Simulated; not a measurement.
## Phonons of Cu-Os-Cu stack of (100) layers

Question: is the lattice of Cu-Os-Cu stack of (100) layers stable, and if so, what are its coupling constant and resistivity?

Calculated with an electronic-structure code; DFT PBE, scalar-relativistic, plane waves, PAW; PAW set soft_1.

This is a report of a sequence of runs, with most program output left out.

**1. Starting point**

The cell holds 3 atoms: 2 Cu and 1 Os. Its edges and angles: a = 2.709 Å, b = 2.709 Å, c = 14.832 Å, α = 90.0°, β = 90.0°, γ = 90.0°. Vacuum lies along c.

**2. A first look on a coarse mesh**

One cheap point first: pressure, gap and cost.

input.yaml

```yaml
crystal:
  lattice:
    - [2.70946, 0.0, 0.0]
    - [0.0, 2.70946, 0.0]
    - [0.0, 0.0, 14.83176]
  atoms:
    - { symbol: Cu, position: [0.0, 0.0, 0.37082588] }
    - { symbol: Os, position: [0.5, 0.5, 0.5] }
    - { symbol: Cu, position: [0.0, 0.0, 0.62917412] }
  periodic: [true, true, false]
kpoints:
  mp_grid: { grid: [6, 6, 1] }
hamiltonian:
  xc: pbe
  pseudopotentials: { kind: paw, paw: { folder: soft_1 } }
scf:
  occupations: { method: gaussian, width: 0.1 }
output:
  forces: true
  stress: true
  eigenvalues: true
```

Command:

```bash
> dft run input.yaml --threads 4 --pin off --max-ram 12288MiB --backend cpu --events-out ev --progress --plain --runs-dir out
```

It took 2.2 s on 4 threads of Arm Neoverse V2, shared host; peak memory 0.56 GiB.

This step gave:

```yaml
metallic_on_mesh: yes
gap_on_the_k_mesh: 0 eV
```

**3. Rough relaxation**

Large forces or a large pressure at the start call for a first relaxation with loose thresholds.

Changes to input.yaml since step 2:

```diff
@@ -11,3 +11,3 @@
 kpoints:
-  mp_grid: { grid: [6, 6, 1] }
+  mp_grid: { grid: [8, 8, 1] }
 hamiltonian:
@@ -21 +21,6 @@
   eigenvalues: true
+relax:
+  adjacent_minimum: "off"
+  f_tol: 0.05
+  max_steps: 80
+  cell: { stress_2d_tol: 0.02 }
```

The job ended after 15 s (4 threads; peak memory 0.58 GiB).

Relaxation path:

| step | energy less that of the first step (eV) | largest force component (eV/Å) | volume (Å³) |
| --- | --- | --- | --- |
| 1 | 0.0000 | 0.8274 | 230.98 |
| 2 | -0.2294 | 0.6229 | 211.32 |
| 3 | -0.2745 | 0.0129 | 213.63 |
| 4 | -0.2806 | 0.0230 | 211.09 |
| 5 | -0.2825 | 0.0126 | 209.24 |
| 6 | -0.2828 | 0.0043 | 208.63 |
| 7* | -0.2794 | 0.0047 | 208.63 |

Relaxation steps marked * repeat the geometry before them on a plane-wave basis chosen anew for their cell, so energy and pressure can jump there.

The run keeps the 16 symmetry operations that it works with, so distortions that break them were not tested.

| cell as run | before | after | change |
| --- | --- | --- | --- |
| a (Å) | 2.709 | 2.575 | -5.0 % |
| b (Å) | 2.709 | 2.575 | -5.0 % |

The relaxed structure:

```xyz
3
Lattice="2.5750 0.0000 0.0000 0.0000 2.5750 0.0000 0.0000 0.0000 31.4635" Properties=species:S:1:pos:R:3
Cu    0.0000    0.0000    5.5041
Os    1.2875    1.2875    7.4159
Cu    0.0000    0.0000    9.3277
```

The relaxation ends with a largest force component of 0.0047 eV/Å.

**4. Relaxing cell and atoms**

Lattice constant and positions set the bands and the force constants, so the cell is relaxed first.

input.yaml, the sections that differ from step 3:

```yaml
crystal:
  lattice:
    - [2.5750286617, 0.0, 0.0]
    - [0.0, 2.5750286617, 0.0]
    - [0.0, 0.0, 31.4635181842]
  atoms:
    - { symbol: Cu, position: [0.0, 0.0, 0.1749359277] }
    - { symbol: Os, position: [0.5, 0.5, 0.2356977359] }
    - { symbol: Cu, position: [0.0, 0.0, 0.2964595441] }
  periodic: [true, true, false]
kpoints:
  mp_grid: { grid: [12, 12, 1] }
relax:
  adjacent_minimum: "off"
  f_tol: 0.005
  max_steps: 80
  cell: { stress_2d_tol: 0.02 }
# hamiltonian, scf, output: as in step 3
```

Wall time 17 s (4 threads); peak memory 0.62 GiB.

The steps of the relaxation:

| step | energy less that of the first step (eV) | largest force component (eV/Å) | volume (Å³) |
| --- | --- | --- | --- |
| 1 | 0.0000 | 0.0605 | 208.63 |
| 2 | -0.0009 | 0.0184 | 208.31 |
| 3 | -0.0018 | 0.0016 | 206.79 |
| 4 | -0.0017 | 0.0003 | 206.96 |
| 5 | -0.0015 | 0.0003 | 206.96 |

The log counts 1 steps on a newly chosen plane-wave basis, not all of them marked here; energy and pressure can jump at such steps.

| cell as run | before | after | change |
| --- | --- | --- | --- |
| a (Å) | 2.575 | 2.565 | -0.4 % |
| b (Å) | 2.575 | 2.565 | -0.4 % |

The atoms that moved most (Å, along periodic axes as changes of fractional coordinates times the final cell, across vacuum about the mean position):

| atom | dx | dy | dz | length |
| --- | --- | --- | --- | --- |
| Cu1 | 0.000 | 0.000 | -0.024 | 0.024 |
| Cu3 | 0.000 | 0.000 | 0.024 | 0.024 |

Final coordinates:

```cif
data_structure
_symmetry_space_group_name_H-M 'P 1'
_symmetry_Int_Tables_number 1
_cell_length_a 2.5647
_cell_length_b 2.5647
_cell_length_c 31.4635
_cell_angle_alpha 90.000
_cell_angle_beta 90.000
_cell_angle_gamma 90.000
_cell_volume 206.96
loop_
_atom_site_label
_atom_site_type_symbol
_atom_site_fract_x
_atom_site_fract_y
_atom_site_fract_z
_atom_site_occupancy
Cu1 Cu 0.00000 0.00000 0.17418 1
Os2 Os 0.50000 0.50000 0.23570 1
Cu3 Cu 0.00000 0.00000 0.29722 1
```

The relaxation ends with a largest force component of 2.8e-4 eV/Å.

**5. Tight relaxation**

Residual forces and stress shift phonon frequencies, so the cell is relaxed again, with tight thresholds and the mesh and smearing of this input.

input.yaml, the sections that differ from step 4:

```yaml
crystal:
  lattice:
    - [2.5646984693, 0.0, 0.0]
    - [0.0, 2.5646984693, 0.0]
    - [0.0, 0.0, 31.4635181842]
  atoms:
    - { symbol: Cu, position: [0.0, 0.0, 0.1741752802] }
    - { symbol: Os, position: [0.5, 0.5, 0.2356977359] }
    - { symbol: Cu, position: [0.0, 0.0, 0.2972201916] }
  periodic: [true, true, false]
scf:
  occupations: { method: methfessel_paxton, width: 0.2 }
relax:
  adjacent_minimum: "off"
  f_tol: 0.001
  max_steps: 60
  cell: { stress_2d_tol: 0.002 }
# kpoints, hamiltonian, output: as in step 4
```

Elapsed: 15 s, on 4 threads; peak memory 0.61 GiB.

Little changed from the start: no atom moved by 0.005 Å and no cell edge by 0.1 %.

**6. Phonons by linear response: q 2×2×1, k 6×6×1**

Before any scattering is computed, the phonons show whether the structure is a minimum.

input.yaml

```yaml
crystal:
  lattice:
    - [2.5644139365, 0.0, 0.0]
    - [0.0, 2.5644139365, 0.0]
    - [0.0, 0.0, 31.4635181842]
  atoms:
    - { symbol: Cu, position: [0.0, 0.0, 0.1741756883] }
    - { symbol: Os, position: [0.5, 0.5, 0.2356977359] }
    - { symbol: Cu, position: [0.0, 0.0, 0.2972197835] }
  periodic: [true, true, false]
kpoints:
  mp_grid: { grid: [6, 6, 1] }
hamiltonian:
  xc: pbe
  pseudopotentials: { kind: paw, paw: { folder: soft_1 } }
scf:
  occupations: { method: methfessel_paxton, width: 0.2 }
output:
  eigenvalues: true
phonons:
  method: dfpt
  qmesh: [2, 2, 1]
  temperatures: { t_max: 1000, t_step: 50 }
  qpath:
    path: [[0.0, 0.0, 0.0], [0.0, 0.5, 0.0], [0.5, 0.5, 0.0], [0.0, 0.0, 0.0]]
    npoints: 10
```

Elapsed: 68 s, on 4 threads; peak memory 0.86 GiB.

Numbers from this step:

* share of imaginary modes in the plain interpolation between solved wavevectors: 0.3326
* highest frequency, solved or plainly interpolated: 193.6 cm⁻¹

Solved on the 2×2×1 mesh alone; all other wavevectors are interpolated. The phonon branches at the labelled points (cm⁻¹):

| point | branch 1 | branch 2 | branch 3 | branch 4 | branch 5 | branch 6 | branch 7 | branch 8 | branch 9 |
| --- | --- | --- | --- | --- | --- | --- | --- | --- | --- |
| Γ | 0 | 0 | 0 | 97 | 97 | 121 | 121 | 158 | 193 |
| halfway | -176 | -153 | -89 | 93 | 98 | 151 | 152 | 174 | 174 |
| X | -257 | -219 | -140 | 88 | 95 | 163 | 176 | 192 | 194 |
| halfway | -305 | -288 | -219 | 140 | 149 | 159 | 166 | 184 | 191 |
| M | -347 | -347 | -277 | 155 | 162 | 177 | 177 | 188 | 188 |
| halfway | -242 | -236 | -164 | 145 | 146 | 150 | 152 | 163 | 167 |
| Γ | 0 | 0 | 0 | 97 | 97 | 121 | 121 | 158 | 193 |

Lowest modes at the softest wavevector of the mesh. The modes at q = (0.500, 0.500, 0.000) (shares of kinetic energy by element, %) (negative means imaginary):

| mode | frequency (cm⁻¹) | Cu % | Os % |
| --- | --- | --- | --- |
| 1 | -346.7 | 0 | 100 |
| 2 | -346.7 | 0 | 100 |
| 3 | -277.1 | 0 | 100 |
| 4 | 154.6 | 100 | 0 |
| 5 | 161.8 | 100 | 0 |
| 6 | 176.9 | 100 | 0 |

Displacements in mode 2 (-346.7 cm⁻¹), the largest set to 1, in the home cell:
```
Cu1  0.00 -0.04  0.00
Os2 -1.00  0.00  0.00
Cu3  0.00 -0.04  0.00
```

Displacements in mode 6 (176.9 cm⁻¹), the largest set to 1, in the home cell:
```
Cu1 -0.13  1.00  0.00
Os2  0.00  0.00  0.00
Cu3  0.13 -1.00  0.00
```

Among the solved wavevectors the lowest mode, translations apart, is -347 cm⁻¹, imaginary.

**7. Phonons: q 3×3×1, k 9×9×1**

An imaginary mode on so few k-points may come from the sampling, so the phonons are repeated with another q and k mesh.

Changes to input.yaml since step 6:

```diff
@@ -11,3 +11,3 @@
 kpoints:
-  mp_grid: { grid: [6, 6, 1] }
+  mp_grid: { grid: [9, 9, 1] }
 hamiltonian:
@@ -21,3 +21,3 @@
   method: dfpt
-  qmesh: [2, 2, 1]
+  qmesh: [3, 3, 1]
   temperatures: { t_max: 1000, t_step: 50 }
```

Wall time 2.8 min (4 threads); peak memory 1.5 GiB; 11 min of CPU time.

This step gave:

* share of imaginary modes in the plain interpolation between solved wavevectors: 0.2217
* highest frequency, solved or plainly interpolated: 205.4 cm⁻¹

Solved on the 3×3×1 mesh alone; all other wavevectors are interpolated. The phonon branches at the labelled points (cm⁻¹):

| point | branch 1 | branch 2 | branch 3 | branch 4 | branch 5 | branch 6 | branch 7 | branch 8 | branch 9 |
| --- | --- | --- | --- | --- | --- | --- | --- | --- | --- |
| Γ | 0 | 0 | 0 | 106 | 106 | 124 | 124 | 155 | 197 |
| halfway | -82 | -80 | 64 | 100 | 106 | 149 | 154 | 175 | 191 |
| X | -129 | -122 | 85 | 93 | 100 | 163 | 183 | 194 | 205 |
| halfway | -125 | -118 | 111 | 150 | 153 | 164 | 177 | 194 | 197 |
| M | -122 | -122 | 127 | 164 | 173 | 191 | 191 | 194 | 194 |
| halfway | -107 | -90 | 88 | 146 | 148 | 154 | 157 | 176 | 182 |
| Γ | 0 | 0 | 0 | 106 | 106 | 124 | 124 | 155 | 197 |

Lowest modes at the softest wavevector of the mesh. The modes at q = (0.333, -0.333, 0.000) (shares of kinetic energy by element, %) (negative means imaginary):

| mode | frequency (cm⁻¹) | Cu % | Os % |
| --- | --- | --- | --- |
| 1 | -120.9 | 7 | 93 |
| 2 | -109.5 | 4 | 96 |
| 3 | 109.4 | 14 | 86 |
| 4 | 161.4 | 99 | 1 |
| 5 | 164.4 | 100 | 0 |
| 6 | 173.5 | 100 | 0 |

Displacements in mode 1 (-120.9 cm⁻¹), the largest set to 1, in the home cell (x, y, z of the real part, then of the imaginary part):
```
Cu1  0.23 -0.23  0.00  0.00  0.00 -0.34
Os2 -1.00  1.00  0.00  0.00  0.00  0.00
Cu3  0.23 -0.23  0.00  0.00  0.00  0.34
```

Displacements in mode 2 (-109.5 cm⁻¹), the largest set to 1, in the home cell:
```
Cu1 0.24 0.24 0.00
Os2 1.00 1.00 0.00
Cu3 0.24 0.24 0.00
```

The modes has structure finer than the step of the table below, so its rows give means over 10 cm⁻¹, whole bins alone (the curve runs from -138 to 221 cm⁻¹). Peaks (cm⁻¹: height): Cu 105.9: 0.0469, 124.0: 0.0464, 135.3: 0.0435, 148.9: 0.0449, 162.4: 0.114, 191.8: 0.110; Os -120.2: 0.0677, 85.6: 0.0176, 191.8: 0.0162.

Phonopy on the run's constants, 21x21x1 mesh, Gaussian sigma 2.6 cm⁻¹. Table of modes by wavenumber; means over each step; values in 1/cm⁻¹/cell:

| wavenumber (cm⁻¹) | Cu | Os |
| --- | --- | --- |
| -130 | 4.3e-4 | 0.0166 |
| -120 | 0.00454 | 0.0606 |
| -110 | 0.00295 | 0.0317 |
| -100 | 0.00172 | 0.0176 |
| -90 | 0.00144 | 0.0135 |
| -80 | 0.00117 | 0.00957 |
| -70 | 0.00102 | 0.00688 |
| -60 | 0.00138 | 0.00731 |
| -50 | 9.3e-4 | 0.00386 |
| -40 | 0.00142 | 0.00481 |
| -30 | 0.00110 | 0.00268 |
| -20 | 0.00121 | 0.00259 |
| -10 | 8.4e-4 | 0.00144 |
| 0 | 3.0e-4 | 4.6e-4 |
| 10 | 2.8e-4 | 4.3e-4 |
| 20 | 5.5e-4 | 8.4e-4 |
| 30 | 0.00102 | 0.00160 |
| 40 | 0.00140 | 0.00231 |
| 50 | 0.00175 | 0.00312 |
| 60 | 0.00224 | 0.00443 |
| 70 | 0.00281 | 0.00660 |
| 80 | 0.00387 | 0.0125 |
| 90 | 0.00681 | 0.0141 |
| 100 | 0.0306 | 0.0107 |
| 110 | 0.0415 | 0.0112 |
| 120 | 0.0382 | 0.0134 |
| 130 | 0.0305 | 0.00480 |
| 140 | 0.0288 | 8.7e-4 |
| 150 | 0.0370 | 6.9e-4 |
| 160 | 0.0808 | 0.00153 |
| 170 | 0.0724 | 0.00386 |
| 180 | 0.0723 | 0.00799 |
| 190 | 0.0920 | 0.0133 |
| 200 | 0.0322 | 0.00550 |
| 210 | 0.00249 | 4.5e-4 |

No LO-TO term; unit eigenvectors of the mass-weighted matrix. The modes at Γ (shares of kinetic energy by element, %):

| mode | frequency (cm⁻¹) | symmetry | Cu % | Os % |
| --- | --- | --- | --- | --- |
| 1 | 0.0 | unnamed | 40 | 60 |
| 2 | 0.0 | unnamed | 40 | 60 |
| 3 | 0.0 | unnamed | 40 | 60 |
| 4 | 105.6 | Eg | 100 | 0 |
| 5 | 105.6 | Eg | 100 | 0 |
| 6 | 124.4 | Eu | 60 | 40 |
| 7 | 124.4 | Eu | 60 | 40 |
| 8 | 155.3 | A1g | 100 | 0 |
| 9 | 196.6 | A2u | 60 | 40 |

Displacements in mode 5 (105.6 cm⁻¹), the largest set to 1:
```
Cu1  1.00 -0.02  0.00
Os2  0.00  0.00  0.00
Cu3 -1.00  0.02  0.00
```

Displacements in mode 9 (196.6 cm⁻¹), the largest set to 1:
```
Cu1  0.00  0.00 -1.00
Os2  0.00  0.00  0.67
Cu3  0.00  0.00 -1.00
```

Among the solved wavevectors the lowest mode, translations apart, is -121 cm⁻¹, imaginary.

**8. Lattice stability: Fermi–Dirac smearing of 0.3 eV**

The phonons are repeated on the same meshes with a wide Fermi–Dirac smearing, to see whether the soft mode comes from sharp features of the Fermi surface.

Changes to input.yaml since step 7:

```diff
@@ -16,3 +16,3 @@
 scf:
-  occupations: { method: methfessel_paxton, width: 0.2 }
+  occupations: { method: fermi_dirac, width: 0.3 }
 output:
```

The job ended after 2.7 min (4 threads; peak memory 1.6 GiB; 10 min of CPU time).

This step gave:

```yaml
share_of_imaginary_modes_in_the_plain_interpolation_between_solved_wavevectors: 0.0151
highest_frequency_solved_or_plainly_interpolated: 211.7 cm⁻¹
```

Solved on the 3×3×1 mesh alone; all other wavevectors are interpolated. Phonon branches along the path, in cm⁻¹:

| point | branch 1 | branch 2 | branch 3 | branch 4 | branch 5 | branch 6 | branch 7 | branch 8 | branch 9 |
| --- | --- | --- | --- | --- | --- | --- | --- | --- | --- |
| Γ | 0 | 0 | 0 | 107 | 107 | 126 | 126 | 157 | 194 |
| halfway | -11 | 58 | 79 | 99 | 112 | 150 | 158 | 186 | 190 |
| X | -26 | 78 | 91 | 91 | 98 | 163 | 194 | 206 | 212 |
| halfway | 80 | 96 | 98 | 149 | 155 | 163 | 197 | 197 | 198 |
| M | 106 | 111 | 111 | 160 | 169 | 192 | 192 | 203 | 203 |
| halfway | 63 | 77 | 98 | 147 | 148 | 155 | 162 | 181 | 191 |
| Γ | 0 | 0 | 0 | 107 | 107 | 126 | 126 | 157 | 194 |

Lowest modes at the softest wavevector of the mesh. Modes at q = (0.333, 0.000, 0.000), with each element's share of the kinetic energy (negative means imaginary):

| mode | frequency (cm⁻¹) | Cu % | Os % |
| --- | --- | --- | --- |
| 1 | -18.2 | 12 | 88 |
| 2 | 69.8 | 23 | 77 |
| 3 | 86.7 | 48 | 52 |
| 4 | 95.2 | 100 | 0 |
| 5 | 104.9 | 88 | 12 |
| 6 | 160.1 | 99 | 1 |

Displacements in mode 1 (-18.2 cm⁻¹), the largest set to 1, in the home cell (x, y, z of the real part, then of the imaginary part):
```
Cu1  0.00  0.31  0.00  0.00 -0.34  0.00
Os2  0.00  0.98  0.00  0.00  0.21  0.00
Cu3  0.00  0.31  0.00  0.00 -0.34  0.00
```

Displacements in mode 6 (160.1 cm⁻¹), the largest set to 1, in the home cell (x, y, z of the real part, then of the imaginary part):
```
Cu1  0.00  0.00  1.00 -0.59  0.00  0.00
Os2  0.00  0.00 -0.05  0.00  0.00 -0.08
Cu3  0.00  0.00  1.00  0.59  0.00  0.00
```

Among the solved wavevectors the lowest mode, translations apart, is -18.2 cm⁻¹, imaginary.

Between step 7 and this run (occupations Fermi-Dirac and smearing width 0.3 eV) the value for the highest frequency, solved or plainly interpolated moves from 205 cm⁻¹ to 212 cm⁻¹ (+3 %).

**9. What came out**

| Quantity | Value |
| --- | --- |
| phonon run of the rows without a label of their own | PBE, q 3×3×1, k 9×9×1 |
| softest mode on the q mesh | -121 cm⁻¹ at q = (0.333, -0.333, 0) |
| highest frequency, solved or plainly interpolated | 205 cm⁻¹ |

In words: The lattice is dynamically unstable at this level: a mode at q = (0.333, -0.333, 0) is imaginary, 121i cm⁻¹, so no harmonic coupling constant or resistivity is defined for this structure. These meshes are coarse, and single modes of a metal can move by tens of cm⁻¹ with the k mesh. The coarser mesh found an imaginary mode at another wavevector, which this mesh lacks. Spin–orbit coupling, left out here, matters for Os. The structure was built by hand as an ordered model, and its stability against other phases was not tested.

[Logs are printed without paths, hosts, clocks, repeated set-up lines and the standing remarks that a program may print on its own settings, such as how far it seeks lower states.]

[Hosts, paths, dates, database ids (printed as entryN), source tags and the programs' standing remarks are cut or masked in the printed files.]
